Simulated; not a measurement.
# Which settings matter for the resistivity of Er (P6_3/mmc), part 2 of 8

Each step names its level of theory.

So far. Step 2 (Tight relaxation): The largest force is now zero by symmetry and the largest stress component 0.0016 GPa, small enough for phonons.

## Step 3: Resistivity: k mesh 12×12×6 (continued)

Level of this step: DFT PBE, scalar-relativistic, plane waves, norm-conserving pseudopotentials, 4f of the trivalent lanthanide in the core.

Some points of the scattering mesh along the symmetry lines, up to three branches each (those of largest λ), at most 39 rows; the frequencies are those of the scattering step, which can differ from the solved and plainly interpolated ones; single rows converge slowly. Mode couplings:

| q1 | q2 | q3 | branch | ħω (meV) | λ_q | half width (meV) |
| --- | --- | --- | --- | --- | --- | --- |
| 0.3333 | 0 | 0 | 1 | 6.58 | 0.0856 | 0.0189 |
| 0.3333 | 0 | 0 | 3 | 10.45 | 0.0799 | 0.0444 |
| 0.3333 | 0 | 0 | 5 | 11.63 | 0.137 | 0.094 |
| 0.3333 | 0.3333 | 0 | 1 | 10.07 | 0.187 | 0.0964 |
| 0.3333 | 0.3333 | 0 | 2 | 10.07 | 0.187 | 0.0964 |
| 0.3333 | 0.3333 | 0 | 6 | 12.91 | 0.125 | 0.106 |
| 0 | 0 | 0.125 | 3 | 2.96 | 0.0911 | 0.00407 |
| 0 | 0 | 0.125 | 4 | 8.26 | 0.0902 | 0.0313 |
| 0 | 0 | 0.125 | 5 | 8.26 | 0.0902 | 0.0313 |
| 0.0833 | 0 | 0.5 | 3 | 6.4 | 0.0731 | 0.0153 |
| 0.0833 | 0 | 0.5 | 4 | 6.4 | 0.0731 | 0.0153 |
| 0.0833 | 0 | 0.5 | 5 | 10.55 | 0.071 | 0.0402 |
| 0.4167 | 0 | 0.5 | 1 | 8.09 | 0.176 | 0.0585 |
| 0.4167 | 0 | 0.5 | 2 | 8.09 | 0.176 | 0.0585 |
| 0.4167 | 0 | 0.5 | 3 | 9.15 | 0.0941 | 0.0401 |
| 0.25 | 0.25 | 0.5 | 1 | 6.41 | 0.281 | 0.0586 |
| 0.25 | 0.25 | 0.5 | 2 | 6.41 | 0.281 | 0.0586 |
| 0.25 | 0.25 | 0.5 | 3 | 10.9 | 0.0793 | 0.0479 |
| 0.5 | 0 | 0.375 | 1 | 7.62 | 0.192 | 0.0568 |
| 0.5 | 0 | 0.375 | 3 | 9.01 | 0.158 | 0.0652 |
| 0.5 | 0 | 0.375 | 5 | 11.75 | 0.151 | 0.106 |
| 0.3333 | 0.3333 | 0.5 | 1 | 6.16 | 0.342 | 0.0661 |
| 0.3333 | 0.3333 | 0.5 | 2 | 6.16 | 0.342 | 0.0661 |
| 0.3333 | 0.3333 | 0.5 | 5 | 12.23 | 0.102 | 0.0773 |
| 0.3333 | 0.3333 | 0 | 1 | 10.07 | 0.187 | 0.0964 |
| 0.3333 | 0.3333 | 0 | 2 | 10.07 | 0.187 | 0.0964 |
| 0.3333 | 0.3333 | 0 | 6 | 12.91 | 0.125 | 0.106 |

Largest shares of lambda; single rows converge slowly. Strongest modes:

| q1 | q2 | q3 | star | branch | ħω (meV) | λ_q | half width (meV) |
| --- | --- | --- | --- | --- | --- | --- | --- |
| 0.25 | 0.3333 | 0.375 | 24 | 1 | 6.309 | 0.3011 | 0.06097 |
| 0.1667 | 0.3333 | 0.375 | 24 | 1 | 6.436 | 0.2627 | 0.05536 |
| 0.25 | 0.3333 | 0.375 | 24 | 2 | 6.858 | 0.2592 | 0.06203 |
| 0.1667 | 0.3333 | 0.25 | 24 | 1 | 6.615 | 0.2406 | 0.05356 |
| 0.25 | 0.3333 | 0.25 | 24 | 1 | 7.022 | 0.2397 | 0.06012 |
| 0.08333 | 0.4167 | 0.375 | 24 | 1 | 7.005 | 0.2213 | 0.05522 |
| 0.1667 | 0.3333 | 0.375 | 24 | 2 | 7.41 | 0.2199 | 0.06141 |
| 0.08333 | 0.4167 | 0.25 | 24 | 1 | 6.841 | 0.2135 | 0.05083 |

300 K. Table of cumulative share of the conductivity by mean free path:

| mean free path (nm) | along x | along z |
| --- | --- | --- |
| 0.891 | 0.00262 | 0.00420 |
| 1 | 0.00504 | 0.00463 |
| 1.12 | 0.00793 | 0.00666 |
| 1.26 | 0.0131 | 0.0167 |
| 1.41 | 0.0366 | 0.0490 |
| 1.58 | 0.0893 | 0.109 |
| 1.78 | 0.232 | 0.245 |
| 2.00 | 0.277 | 0.348 |
| 2.24 | 0.332 | 0.546 |
| 2.51 | 0.531 | 0.732 |
| 2.82 | 0.620 | 0.776 |
| 3.16 | 0.762 | 0.842 |
| 3.55 | 0.849 | 0.903 |
| 3.98 | 0.949 | 0.969 |

Resistivity by mesh:

| mesh | T (K) | mean rho (μΩ cm) |
| --- | --- | --- |
| 12x12x8 | 20 | 0.3964 |
| 12x12x8 | 300 | 50.15 |
| 12x12x8 | 800 | 140.7 |
| 6x6x4 | 20 | 0.5003 |
| 6x6x4 | 300 | 65.84 |
| 6x6x4 | 800 | 173.4 |

No LO-TO term; unit eigenvectors of the mass-weighted matrix. Modes at Γ:

| mode | frequency (cm⁻¹) | symmetry |
| --- | --- | --- |
| 1 | 0.0 | unnamed |
| 2 | 0.0 | unnamed |
| 3 | 0.0 | unnamed |
| 4 | 67.2 | E2g |
| 5 | 67.2 | E2g |
| 6 | 117.5 | B1g |

Displacements in mode 4 (67.2 cm⁻¹), the largest set to 1:
```
Er1  1.00  0.00  0.00
Er2 -1.00  0.00  0.00
```

Displacements in mode 6 (117.5 cm⁻¹), the largest set to 1:
```
Er1  0.00  0.00  1.00
Er2  0.00  0.00 -1.00
```

Harmonic mean-square displacement, third of the trace. U eq, by row:

| T (K) | Er1 U_eq (Å²) | Er2 U_eq (Å²) |
| --- | --- | --- |
| 0 | 0.00141 | 0.00141 |
| 100 | 0.0034 | 0.0034 |
| 300 | 0.00957 | 0.00957 |
| 600 | 0.01902 | 0.01902 |

By its own test the run is not converged in the mesh. λ = 0.605 and 50.1 μΩ cm at 300 K. The run's own test puts 39 % between its two finest meshes on the component of the resistivity at 300 K that moves most, so it is not converged.

## Step 4: Coupling and resistivity: k mesh 6×6×4

The k mesh carries the ground state and the response; it alone departs from the middle rung (q 3×3×2, k 9×9×4, scattering 12×12×8, Methfessel–Paxton 0.2 eV or Gaussian 0.15 eV for a magnet, default cutoff).

File input.yaml:

```yaml
crystal:
  lattice:
    - [3.5702651627, 0.0, 0.0]
    - [-1.7851325814, 3.0919403292, 0.0]
    - [0.0, 0.0, 5.5290631365]
  atoms:
    - { symbol: Er, position: [0.3333333333, 0.6666666667, 0.25] }
    - { symbol: Er, position: [0.6666666667, 0.3333333333, 0.75] }
kpoints:
  mp_grid: { grid: [6, 6, 4] }
hamiltonian:
  xc: pbe
  pseudopotentials:
    kind: nc
    paw: { Er: "pseudopotentials/pbe/nc/lanthanide_3plus/Er.nc.paw" }
scf:
  occupations: { method: methfessel_paxton, width: 0.2 }
output:
  eigenvalues: true
phonons:
  method: dfpt
  qmesh: [3, 3, 2]
  temperatures: { t_max: 1000, t_step: 50 }
  qpath:
    path:
      - [[0.0, 0.0, 0.0], [0.5, 0.0, 0.0], [0.33333333, 0.33333333, 0.0], [0.0, 0.0, 0.0], [0.0, 0.0, 0.5], [0.5, 0.0, 0.5], [0.33333333, 0.33333333, 0.5], [0.0, 0.0, 0.5]]
      - [[0.5, 0.0, 0.5], [0.5, 0.0, 0.0]]
      - [[0.33333333, 0.33333333, 0.5], [0.33333333, 0.33333333, 0.0]]
    npoints: 10
  electrical_resistivity:
    mesh: [12, 12, 8]
    temperatures: [20.0, 50.0, 80.0, 100.0, 150.0, 200.0, 273.0, 300.0, 400.0, 500.0, 600.0, 800.0]
  superconductivity: { mesh: [12, 12, 8], eliashberg_equations: false }
```

The mesh is coarser, and so cheaper.

Started as:

```bash
$ dft run input.yaml --threads 4 --pin off --max-ram 10240MiB --backend cpu --events-out ev --progress --plain --runs-dir out
```

Numbers of over 12 decimals in the logs are rounded to 6 here.

What it wrote:

```text
[...]
Crystal: 2 atoms, lattice volume = 61.036 Å³
Basis set: ecut = 761.918815 eV, 2917 PW (Γ), exchange–correlation on 72×72×100 points (8 copies of the dense FFT grid, shifted against one another)
Bands: 15, of which v1, the nominal top of the filled ones, is band 11 counted from 1 (10 counted from 0)
Symmetry: 24 space group operations
k-points: 21 of 144
[...]
SCF iter   1: F=—  HF=-2456.851826 eV  |F-HF|=—  |Δ(HF+E_count)|=         —  Δρ=1.36e-2  dr2=1.65e-1  ethr=3.10e-3  ⟨swp⟩=4.6  Hψ=1387  notcnv=0
[...]
SCF iter   8: F=-2456.817925 eV  HF=-2456.817925 eV  |F-HF|=9.09e-13  |Δ(HF+E_count)|=  4.00e-11  S|Δr|=    0.00e0  Δρ=1.07e-7  dr2=6.89e-12  ethr=1.00e-12  ⟨swp⟩=8.0  Hψ=1816  notcnv=0
SCF 1 converged in 8 iterations: F = -2456.817925 eV  dr2 = 6.89e-12
[...]
SCF iter   1: F=—  HF=-2456.851826 eV  |F-HF|=—  |Δ(HF+E_count)|=         —  Δρ=1.36e-2  dr2=1.65e-1  ethr=3.10e-3  ⟨swp⟩=4.6  Hψ=1387  notcnv=0
[...]
SCF iter   8: F=-2456.817925 eV  HF=-2456.817925 eV  |F-HF|=1.36e-12  |Δ(HF+E_count)|=  4.27e-11  S|Δr|=    0.00e0  Δρ=1.07e-7  dr2=6.90e-12  ethr=1.00e-12  ⟨swp⟩=3.0  Hψ=865  notcnv=0
SCF 2 converged in 8 iterations: F = -2456.817925 eV  dr2 = 6.90e-12
[...]
SCF converged after 8 iterations
[...]
Free energy (F): -2456.817925 eV
[...]
Internal energy: -2456.813960 eV  (E = F + TS)
E sigma→0 (E₀):  -2456.816934 eV
Entropy (-TS):   -0.003965 eV (-1.982 meV/atom)
Fermi energy:    10.271123 eV
[...]
--- Band table (eV; the first three rows and the last of 21) ---
  k-point 0: bands = [... 7 lower, -14.1162, 4.7367, 7.9863, 11.3022, 12.1622, 12.1622, 12.6595, 12.9033]
  k-point 1: bands = [... 7 lower, -14.1872, 5.1971, 7.5949, 11.0219, 11.9777, 11.9777, 12.2088, 12.5327]
  k-point 2: bands = [... 7 lower, -14.2245, 6.3828, 6.3828, 11.3431, 11.3431, 12.0541, 12.0541, 12.0541]
  k-point 20: bands = [... 7 lower, -14.2313, 9.6362, 9.6362, 9.7892, 9.7892, 10.6927, 10.6927, 13.3779]
[...]
ASR residual: 1.961e-5 → 0.000e0 eV/Å²; symmetrization residual: 1.580e-10 eV/Å²
  ASR residual per site (eV/Å²): 1.96e-5 1.96e-5
  Γ frequencies (cm⁻¹): 0.00 0.00 0.00 66.06 66.06 120.77
--- Phonons (arbitrary-q DFPT): 6 irreducible q on the 3×3×2 mesh ---
[...]
interpolated dispersion: 93 rows × 6 modes
[...]
--- Electrical resistivity: potentials and phonons of a 3×3×2 supercell ---
[...]
at the Fermi level of each mesh (of a tensor a third of its trace):
[...]
12×12×8                     1.6204              4.1548    0.6108    0.6846           8.583
          6×6×4                     1.6848              3.8059    0.6190    0.7212           8.672
  resistivity on the deck's mesh, µΩ·cm:
[...]
20.00     4.1292e-1              no     4.9364e-1     4.9364e-1     2.5147e-1       6.6537e-1         4.2511e-1
     50.00      5.5829e0              no      6.6114e0      6.6114e0      3.5259e0        6.1386e0          5.2831e0
     80.00      1.1565e1              no      1.3711e1      1.3711e1      7.2717e0        1.2120e1          1.0865e1
    100.00      1.5342e1              no      1.8194e1      1.8194e1      9.6387e0        1.5968e1          1.4403e1
    150.00      2.4421e1              no      2.8957e1      2.8957e1      1.5348e1        2.5313e1          2.2919e1
    200.00      3.3299e1              no      3.9471e1      3.9471e1      2.0955e1        3.4506e1          3.1253e1
    273.00      4.6186e1              no      5.4731e1      5.4731e1      2.9097e1        4.7909e1          4.3362e1
    300.00      5.0964e1              no      6.0392e1      6.0392e1      3.2108e1        5.2897e1          4.7855e1
    400.00      6.8816e1              no      8.1581e1      8.1581e1      4.3284e1        7.1629e1          6.4664e1
    500.00      8.6973e1              no      1.0319e2      1.0319e2      5.4541e1        9.0840e1          8.1784e1
    600.00      1.0543e2              no      1.2518e2      1.2518e2      6.5924e1        1.1052e2          9.9187e1
    800.00      1.4286e2              no      1.6973e2      1.6973e2      8.9128e1        1.5101e2          1.3447e2
[...]
vibrations of 18 cells: unjudged by the run; compare a larger repeat
[...]
--- Superconductivity: potentials and phonons of a 3×3×2 supercell ---
[...]
mesh         λ    ħω_log (meV)  μ* declared at (meV)
        12×12×8    0.6108           8.583                9.220
          6×6×4    0.6190           8.672                9.307
  λ by the species' shares of the modes' patterns: Er 0.6108
[...]
0.08      2.920         3.008             -             -             -             -              -
      0.10      2.402         2.468             -             -             -             -              -
      0.12      1.929         1.978             -             -             -             -              -
      0.13      1.711         1.752             -             -             -             -              -
      0.14      1.505         1.540             -             -             -             -              -
      0.16      1.134         1.158             -             -             -             -              -
      0.20      0.559         0.570             -             -             -             -              -
[...]
vibrations of 18 cells: unjudged by the run; compare a larger repeat
[...]
```

Elapsed: 2.5 min, on 4 threads of Arm Neoverse V2, shared host; peak memory 2.2 GiB.

Numbers from this step:

```
zero point energy                                 : 0.02908 eV/cell
highest frequency, solved or plainly interpolated : 121.7 cm⁻¹
Debye temperature (second moment)                 : 150 K
resistivity at 300 K                              : 50.96 μΩ cm, mean of the axes
coupling constant λ                               : 0.6108
density of states at the Fermi level              : 1.62 states/eV a spin and cell
log mean phonon energy ħω_log                     : 8.583 meV
transport coupling constant λ_tr                  : 0.6802, 0.6802, 0.6933 (xx, yy, zz)
Drude plasma energy                               : 3.637, 3.637, 5.033 eV (xx, yy, zz)
resistivity times mean free path                  : 13.93, 13.93, 6.852 × 10⁻¹⁶ Ω m² (xx, yy, zz)
second-moment phonon energy ħω₂                   : 9.22 meV
coupling λ by branch                              : 0.151, 0.129, 0.103, 0.0868, 0.0811, 0.0601 (branches by rank of frequency)
```

Some points of the scattering mesh along the symmetry lines, up to three branches each (those of largest λ), at most 39 rows; the frequencies are those of the scattering step, which can differ from the solved and plainly interpolated ones; single rows converge slowly. Mode couplings:

| q1 | q2 | q3 | branch | ħω (meV) | λ_q | half width (meV) |
| --- | --- | --- | --- | --- | --- | --- |
| 0.3333 | 0 | 0 | 1 | 6.48 | 0.0883 | 0.0189 |
| 0.3333 | 0 | 0 | 3 | 10.36 | 0.083 | 0.0453 |
| 0.3333 | 0 | 0 | 5 | 11.57 | 0.136 | 0.0923 |
| 0.3333 | 0.3333 | 0 | 1 | 9.95 | 0.184 | 0.0929 |
| 0.3333 | 0.3333 | 0 | 2 | 9.95 | 0.184 | 0.0929 |
| 0.3333 | 0.3333 | 0 | 6 | 12.87 | 0.125 | 0.105 |
| 0 | 0 | 0.125 | 3 | 2.91 | 0.0928 | 0.00399 |
| 0 | 0 | 0.125 | 4 | 8.23 | 0.0917 | 0.0316 |
| 0 | 0 | 0.125 | 5 | 8.23 | 0.0917 | 0.0316 |
| 0.0833 | 0 | 0.5 | 3 | 6.35 | 0.074 | 0.0152 |
| 0.0833 | 0 | 0.5 | 4 | 6.35 | 0.074 | 0.0152 |
| 0.0833 | 0 | 0.5 | 5 | 10.46 | 0.0712 | 0.0396 |
| 0.4167 | 0 | 0.5 | 1 | 8.05 | 0.177 | 0.0584 |
| 0.4167 | 0 | 0.5 | 2 | 8.05 | 0.177 | 0.0584 |
| 0.4167 | 0 | 0.5 | 3 | 9.08 | 0.0956 | 0.0401 |
| 0.25 | 0.25 | 0.5 | 1 | 6.36 | 0.282 | 0.0582 |
| 0.25 | 0.25 | 0.5 | 2 | 6.36 | 0.282 | 0.0582 |
| 0.25 | 0.25 | 0.5 | 3 | 10.82 | 0.0804 | 0.0479 |
| 0.5 | 0 | 0.375 | 1 | 7.57 | 0.194 | 0.0567 |
| 0.5 | 0 | 0.375 | 3 | 8.98 | 0.158 | 0.0651 |
| 0.5 | 0 | 0.375 | 5 | 11.66 | 0.152 | 0.105 |
| 0.3333 | 0.3333 | 0.5 | 1 | 6.12 | 0.344 | 0.0657 |
| 0.3333 | 0.3333 | 0.5 | 2 | 6.12 | 0.344 | 0.0657 |
| 0.3333 | 0.3333 | 0.5 | 5 | 12.11 | 0.103 | 0.0768 |
| 0.3333 | 0.3333 | 0 | 1 | 9.95 | 0.184 | 0.0929 |
| 0.3333 | 0.3333 | 0 | 2 | 9.95 | 0.184 | 0.0929 |
| 0.3333 | 0.3333 | 0 | 6 | 12.87 | 0.125 | 0.105 |

By its own test the run is not converged in the mesh. λ = 0.611 and 51.0 μΩ cm at 300 K, against 0.605 and 50.1 in the run with k mesh 12×12×6 (+1.0 % and +1.6 %). The run's own test puts 39 % between its two finest meshes on the component of the resistivity at 300 K that moves most, more than that change; on the next coarser mesh the mean ρ changes by +1.5 % between the two runs, against +1.6 % on the finest.

[end of part 2 of 8]

[Logs are printed without paths, hosts, clocks, repeated set-up lines and the standing remarks that a program may print on its own settings, such as how far it seeks lower states.]

[Hosts, paths, dates, database ids (printed as entryN), source tags and the programs' standing remarks are cut or masked in the printed files.]
